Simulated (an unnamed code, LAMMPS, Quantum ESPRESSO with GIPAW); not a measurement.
# P8O20: from melt to NMR spectrum, part 3 of 3

LAMMPS, the unnamed code and Quantum ESPRESSO with GIPAW; PBE.

So far. Step 3 (Field gradients): ELF in the ab plane at fractional z = 0.320, with atoms of P and O within 0.2 Å of it. It is the smooth field of the valence electrons, not physical close to the nuclei.

### Step 5. Shieldings

Level of this step: DFT, PBE, plane-wave PAW (pslibrary 1.0.0 recipes), scalar-relativistic, GIPAW shieldings (Quantum ESPRESSO with GIPAW).

Linear response to a magnetic field of long wavelength gives the induced current, and from it the shielding tensor of every atom at once.

nmr.in reads:

```
&inputgipaw
  job = 'nmr'
  prefix = 'x'
  tmp_dir = './tmp/'
  restart_mode = 'from_scratch'
  verbosity = 'low'
  q_gipaw = 0.01
  spline_ps = .true.
  conv_threshold = 1.0d-12
  use_nmr_macroscopic_shape = .false.
  pawproj(1) = .true.
  pawproj(2) = .true.
/
```

Command:

```console
$ mpirun -np 4 gipaw.x -in nmr.in > nmr.out
```

What it wrote:

```text
[banner, memory and clock lines left out]
[a note of our patched build left out]

     Parallelizing q-star over 1 images

     IMPORTANT: XC functional enforced from input :
     Exchange-correlation= PBE
                           (   1   4   3   4   0   0   0)
     Any further DFT definition will be discarded
     Please, verify this is what you really want

     Check: negative core charge=   -0.000004
[...]
alpha_pv=     44.5815 eV

     spline_ps is .false., expect some extrapolation errors

     q-space interpolation up to    60.00 Rydberg

     GIPAW job: nmr
     NMR macroscopic correction: no
[...]
Computing the magnetic susceptibility     isolve=0    ethr=  0.1000E-11
     Starting from scratch
     k-point #    1 of     4      pool #  1
[...]
End of magnetic susceptibility calculation

     f-sum rule (1st term):
          -152.4666         -0.0122          0.0153
            -0.0118       -152.4672         -0.0113
             0.0153         -0.0116       -152.4752

     f-sum rule (2nd term):
            -3.8732          0.0082         -0.0135
             0.0078         -3.8732          0.0083
            -0.0134          0.0084         -3.8615

     f-sum rule (should be  -156.3510):
          -156.3398         -0.0040          0.0019
            -0.0040       -156.3404         -0.0030
             0.0019         -0.0032       -156.3367

[... susceptibilities left out ...]
     Contributions to the NMR chemical shifts: -------------------------------

     Macroscopic shape contribution in ppm:                    0.00
             0.0000          0.0000          0.0000
             0.0000          0.0000          0.0000
             0.0000          0.0000          0.0000

     Core contribution in ppm:

     Atom  1  P   pos: (  0.399011  0.727505  0.787496)  core sigma:         908.79
     Atom  2  P   pos: (  0.134415  0.566838  0.201756)  core sigma:         908.79
     Atom  3  P   pos: (  0.220985  0.946517  0.114011)  core sigma:         908.79
     Atom  4  P   pos: (  0.731281  0.428029  0.301203)  core sigma:         908.79
     Atom  5  P   pos: (  0.754235  0.558394  0.683292)  core sigma:         908.79
     Atom  6  P   pos: (  0.242403  0.350237  0.843026)  core sigma:         908.79
     Atom  7  P   pos: (  0.610109  0.196410  0.820962)  core sigma:         908.79
     Atom  8  P   pos: (  0.632186  0.061333  0.444932)  core sigma:         908.79
     Atom  9  O   pos: (  0.126108  0.246058  0.724769)  core sigma:         271.07
     Atom 10  O   pos: (  0.649087  0.227863  0.304909)  core sigma:         271.07
     Atom 11  O   pos: (  0.723529  0.378883  0.798087)  core sigma:         271.07
     Atom 12  O   pos: (  0.684116  0.532504  0.141868)  core sigma:         271.07
     Atom 13  O   pos: (  0.794315 -0.045337  0.474867)  core sigma:         271.07
[...]
Atom 28  O   pos: (  0.665784  0.511579  0.489652)  core sigma:         271.07

     Bare contribution in ppm:

     Atom  1  P   pos: (  0.399011  0.727505  0.787496)  bare sigma:         -34.90
[...]
Atom  2  P   pos: (  0.134415  0.566838  0.201756)  bare sigma:         -35.20
[...]
Atom  3  P   pos: (  0.220985  0.946517  0.114011)  bare sigma:         -34.84
[...]
Atom  4  P   pos: (  0.731281  0.428029  0.301203)  bare sigma:         -35.33
[...]
Atom  5  P   pos: (  0.754235  0.558394  0.683292)  bare sigma:         -34.59
[...]
Atom  6  P   pos: (  0.242403  0.350237  0.843026)  bare sigma:         -34.23
[...]
Atom  7  P   pos: (  0.610109  0.196410  0.820962)  bare sigma:         -34.89
[...]
Atom  8  P   pos: (  0.632186  0.061333  0.444932)  bare sigma:         -34.80
[...]
Atom  4  P   pos: (  0.731281  0.428029  0.301203)  Total sigma:         340.24
[...]
P       4    anisotropy:    324.75    eta:    0.1253
[...]
Atom  5  P   pos: (  0.754235  0.558394  0.683292)  Total sigma:         348.96
[...]
P       5    anisotropy:    337.19    eta:    0.0948
[...]
Atom  6  P   pos: (  0.242403  0.350237  0.843026)  Total sigma:         349.89
[...]
P       6    anisotropy:    357.67    eta:    0.0057
[...]
Atom  7  P   pos: (  0.610109  0.196410  0.820962)  Total sigma:         341.95
[...]
P       7    anisotropy:    333.77    eta:    0.0521
[...]
Atom  8  P   pos: (  0.632186  0.061333  0.444932)  Total sigma:         345.68
[...]
P       8    anisotropy:    336.90    eta:    0.0779
[...]
Atom  9  O   pos: (  0.126108  0.246058  0.724769)  Total sigma:         130.91
[...]
O       9    anisotropy:     83.65    eta:    0.2832
[...]
Atom 10  O   pos: (  0.649087  0.227863  0.304909)  Total sigma:         122.50
[...]
O      10    anisotropy:    106.73    eta:    0.0762
[...]
Atom 11  O   pos: (  0.723529  0.378883  0.798087)  Total sigma:         125.86
[...]
O      11    anisotropy:    103.87    eta:    0.1087
[...]
Atom 12  O   pos: (  0.684116  0.532504  0.141868)  Total sigma:         135.01
[...]
O      12    anisotropy:     83.39    eta:    0.2680
[...]
Atom 13  O   pos: (  0.794315 -0.045337  0.474867)  Total sigma:         119.37
[...]
O      13    anisotropy:     87.38    eta:    0.2846
[...]
Atom 14  O   pos: (  0.217492  0.065751  0.143685)  Total sigma:         129.65
[...]
O      14    anisotropy:     88.54    eta:    0.1458
[...]
Atom 15  O   pos: (  0.296288  0.501963  0.291992)  Total sigma:         133.68
[...]
O      15    anisotropy:     86.65    eta:    0.3911
[...]
Atom 16  O   pos: (  0.708123  0.060196  0.922629)  Total sigma:         132.63
[...]
O      16    anisotropy:     73.05    eta:    0.3170
[...]
Atom 17  O   pos: (  0.462582 -0.047750  0.369683)  Total sigma:         137.49
[...]
O      17    anisotropy:    128.27    eta:    0.0630
[...]
Atom 18  O   pos: (  0.425279  0.258179  0.915243)  Total sigma:         121.38
[...]
O      18    anisotropy:    108.67    eta:    0.0934
[...]
Atom 19  O   pos: (  0.103799  0.782912  0.196572)  Total sigma:         116.65
[...]
O      19    anisotropy:    111.90    eta:    0.0440
[...]
Atom 20  O   pos: (  0.392595  0.745252  1.004380)  Total sigma:         112.69
[...]
O      20    anisotropy:     97.23    eta:    0.2380
[...]
Atom 21  O   pos: (  0.543307  0.160154  0.616870)  Total sigma:         110.02
[...]
O      21    anisotropy:     95.77    eta:    0.2719
[...]
Atom 22  O   pos: (  0.318564  0.868935  0.678033)  Total sigma:         120.87
[...]
O      22    anisotropy:     76.09    eta:    0.3640
[...]
Atom 23  O   pos: (  0.105300  0.512525 -0.006554)  Total sigma:         133.29
[...]
O      23    anisotropy:    118.47    eta:    0.1578
[...]
Atom 24  O   pos: (  0.611832  0.698106  0.762915)  Total sigma:         132.61
[...]
O      24    anisotropy:    121.59    eta:    0.0971
[...]
Atom 25  O   pos: (  0.940196  0.620674  0.684601)  Total sigma:         138.99
[...]
O      25    anisotropy:     89.26    eta:    0.1605
[...]
Atom 26  O   pos: ( -0.049362  0.496627  0.291371)  Total sigma:         122.55
[...]
O      26    anisotropy:    113.79    eta:    0.0992
[...]
Atom 27  O   pos: (  0.315918  0.532042  0.749713)  Total sigma:         127.90
[...]
O      27    anisotropy:    115.96    eta:    0.1136
[...]
Atom 28  O   pos: (  0.665784  0.511579  0.489652)  Total sigma:         123.57
[...]
O      28    anisotropy:    102.42    eta:    0.2140
[...]
```

This build of gipaw.x prints that it isn't audited and that its numbers are no references by themselves.

The f-sum rule, a check on cutoff and mesh, is missed by at most 0.014 electrons on its diagonal, or 5.1e-4 an atom.

### Step 6. Sites, surroundings and shifts

A spectrum shows classes of sites and no single atoms, so each atom is labelled by its neighbours.

Reference lines, from the same functional and files: 17O: δ = (263.5 − σ) / 1.182, zero at liquid water, fitted to 7 measured sites in Al2O3, Li2SO4·H2O, MgO, Na2Si2O5 and SiO2, with a scatter of 5.0 ppm (standard error over the points kept). Those crystals were relaxed in atoms and cell by the unnamed code on the PAW set used for this model (soft_1). The σ that goes into the line is σ_iso plus the shape term of a spherical sample, 6.8 ppm here. Of the shifts, some of 17O (fitted from -8 to 109 ppm) lie beyond the fitted range, where the error can exceed the scatter.

The shieldings hold no macroscopic shape term. Neighbours count within bond cut-offs, each next neighbour once, also across a shared edge; Qn counts bridges to any network cation, and angles are those at anions between two network cations; modifiers count anions within a fixed reach (Li 2.6, Na and Ca 3.0, Sr 3.2, Ba 3.4, K 3.45 Å to O), and bonds to H stay out of an anion's mean; (×n) marks like atoms. Qn is a tetrahedron with n bridging anions; a number in brackets is a coordination number. C_Q is for 17O.

| atom | surroundings | further | mean bond (Å) | bridge angle (°) | σ_iso (ppm) | span (ppm) | δ_iso (ppm) | C_Q (MHz) | η_Q |
| --- | --- | --- | --- | --- | --- | --- | --- | --- | --- |
| P1 | Q3 | next 3 P | 1.566 | 140 | 345.0 | 339.9 | - | - | - |
| P2 | Q3 | next 3 P | 1.571 | 138 | 339.8 | 331.3 | - | - | - |
| P3 | Q3 | next 3 P | 1.570 | 139 | 343.9 | 347.6 | - | - | - |
| P4 | Q3 | next 3 P | 1.569 | 137 | 340.2 | 338.3 | - | - | - |
| P5 | Q3 | next 3 P | 1.563 | 142 | 349.0 | 347.8 | - | - | - |
| P6 | Q3 | next 3 P | 1.567 | 141 | 349.9 | 358.4 | - | - | - |
| P7 | Q3 | next 3 P | 1.568 | 138 | 342.0 | 339.6 | - | - | - |
| P8 | Q3 | next 3 P | 1.569 | 140 | 345.7 | 345.6 | - | - | - |
| O9 | non-bridging P-O | - | 1.451 | - | 130.9 | 91.5 | 106.5 | -4.91 | 0.07 |
| O10 | bridging P-O-P | - | 1.610 | 138 | 122.5 | 109.4 | 113.6 | -9.53 | 0.35 |
| O11 | bridging P-O-P | - | 1.598 | 147 | 125.9 | 107.6 | 110.7 | -9.68 | 0.15 |
| O12 | non-bridging P-O | - | 1.454 | - | 135.0 | 90.8 | 103.0 | -5.02 | 0.06 |
| O13 | non-bridging P-O | - | 1.455 | - | 119.4 | 95.7 | 116.2 | -4.76 | 0.03 |
| O14 | non-bridging P-O | - | 1.453 | - | 129.6 | 92.8 | 107.5 | -4.90 | 0.07 |
| O15 | non-bridging P-O | - | 1.454 | - | 133.7 | 98.0 | 104.1 | -4.95 | 0.09 |
| O16 | non-bridging P-O | - | 1.453 | - | 132.6 | 80.8 | 105.0 | -5.20 | 0.16 |
| O17 | bridging P-O-P | - | 1.595 | 149 | 137.5 | 131.0 | 100.9 | -10.12 | 0.23 |
| O18 | bridging P-O-P | - | 1.606 | 134 | 121.4 | 112.1 | 114.5 | -9.20 | 0.40 |
| O19 | bridging P-O-P | - | 1.614 | 133 | 116.6 | 113.5 | 118.5 | -9.27 | 0.41 |
| O20 | bridging P-O-P | - | 1.617 | 135 | 112.7 | 104.9 | 121.9 | -9.04 | 0.31 |
| O21 | bridging P-O-P | - | 1.612 | 134 | 110.0 | 104.5 | 124.1 | -9.17 | 0.40 |
| O22 | non-bridging P-O | - | 1.453 | - | 120.9 | 85.3 | 115.0 | -5.01 | 0.20 |
| O23 | bridging P-O-P | - | 1.604 | 146 | 133.3 | 124.7 | 104.4 | -9.74 | 0.19 |
| O24 | bridging P-O-P | - | 1.596 | 142 | 132.6 | 125.5 | 105.0 | -9.66 | 0.27 |
| O25 | non-bridging P-O | - | 1.453 | - | 139.0 | 94.0 | 99.6 | -4.89 | 0.10 |
| O26 | bridging P-O-P | - | 1.609 | 136 | 122.6 | 117.6 | 113.5 | -9.37 | 0.31 |
| O27 | bridging P-O-P | - | 1.603 | 144 | 127.9 | 120.4 | 109.0 | -9.52 | 0.25 |
| O28 | bridging P-O-P | - | 1.608 | 137 | 123.6 | 109.7 | 112.7 | -9.25 | 0.32 |

Gathered by surroundings (P_Q = |C_Q| (1 + η²/3)^½):

| nucleus | surroundings | atoms | scale | mean (ppm) | range (ppm) | mean P_Q (MHz) |
| --- | --- | --- | --- | --- | --- | --- |
| 31P | Q3 | 8 | σ_iso | 344.4 | 339.8 to 349.9 | - |
| 17O | bridging P-O-P | 12 | δ_iso | 112.4 | 100.9 to 124.1 | 9.61 |
| 17O | non-bridging P-O | 8 | δ_iso | 107.1 | 99.6 to 116.2 | 4.97 |

Simulated spectrum: 17O fast MAS, 23.5 T (135.7 MHz), central transition to second order, lines broadened by 4 ppm; rigid lattice, with dipolar and J couplings and satellite transitions left out.

δ (ppm), intensity and a bar:
```
    140.8       0.00 
    136.7       0.00 
    132.6       0.00 
    128.4       0.00 
    124.3       0.00 
    120.2       0.02 #
    116.0       0.09 ###
    111.9       0.31 #########
    107.8       0.40 ############
    103.6       0.69 #####################
     99.5       0.91 ###########################
     95.7       1.00 ##############################
     95.4       1.00 ##############################
     91.3       0.80 ########################
     87.1       0.54 ################
     83.0       0.40 ############
     78.9       0.34 ##########
     74.7       0.32 ##########
     70.6       0.28 ########
     66.5       0.25 ########
     62.3       0.21 ######
     58.2       0.15 #####
     54.1       0.11 ###
     50.0       0.07 ##
     45.8       0.05 ##
     41.7       0.03 #
     37.6       0.02 #
     33.4       0.01 
     29.3       0.01 
     25.2       0.00 
     21.0       0.00 
     16.9       0.00 
     12.8       0.00 
      8.7       0.00 
      4.5       0.00 
      0.4       0.00 
     -3.4       0.00
```

Well-separated maxima, weaker and overlapping ones left out (ppm: height): 95.7: 1.00.

### Step 7. A bad input

nmr.in: that of step 5 with these lines changed.

```diff
@@ -1,3 +1,3 @@
 &inputgipaw
-  job = 'nmr'
+  job = 'magres'
   prefix = 'x'
```

What it wrote:

```text
[banner, memory and clock lines left out]
[a note of our patched build left out]

     Parallelizing q-star over 1 images

     IMPORTANT: XC functional enforced from input :
     Exchange-correlation= PBE
                           (   1   4   3   4   0   0   0)
     Any further DFT definition will be discarded
     Please, verify this is what you really want

     Check: negative core charge=   -0.000004
[...]
alpha_pv=     44.5815 eV

     spline_ps is .false., expect some extrapolation errors

     q-space interpolation up to    60.00 Rydberg

     GIPAW job: magres

     Error in routine gipaw_main:
     wrong or undefined job in input

     stopping ...
```

The program stopped with an error message. The fault: an unknown job.

### Step 8. Summary of results

```json
{"non-bridging anions per network cation": "1.00", "31P in Q3": "8 atoms, mean σ_iso 344.4 ppm", "17O, bridging P-O-P": "12 atoms, mean δ_iso 112.4 ppm, mean P_Q 9.61 MHz", "17O, non-bridging P-O": "8 atoms, mean δ_iso 107.1 ppm, mean P_Q 4.97 MHz"}
```

The 28 atoms fall into 3 classes of surroundings; 31P covers σ_iso 339.8 to 349.9 ppm over Q3. Non-bridging oxygens have smaller couplings than bridging ones (mean P_Q 5.0 against 9.6 MHz). Over the 12 sites of class bridging P-O-P, δ_iso falls with the mean bridging angle, by 1.0 ppm for each degree (correlation -0.85). The cell grew by 12.0 % in volume. The shares of structural units belong to this one small cell, cooled at 20 K/ps, and are not those of a real glass. In tests on four oxide crystals this set-up gave field gradients 4 to 9 % above those of a second PAW code at oxygen, and 6 % below at Al in corundum. The k mesh (2×2×2, shifted) is coarse and was not converged for this cell.

[Banner, clock, file and message-heading lines were taken out of the pw.x and gipaw.x logs.]

[Logs are printed without paths, hosts, clocks, repeated set-up lines and the standing remarks that a program may print on its own settings, such as how far it seeks lower states.]

[Hosts, paths, dates, database ids (printed as entryN), source tags and the programs' standing remarks are cut or masked in the printed files.]

[Where a shifted k mesh is named, it is that of the shielding runs; field gradients and relaxations by the unnamed code can have run on the unshifted mesh.]

[This study's Quantum ESPRESSO runs used a patched development version (8.0dev).]
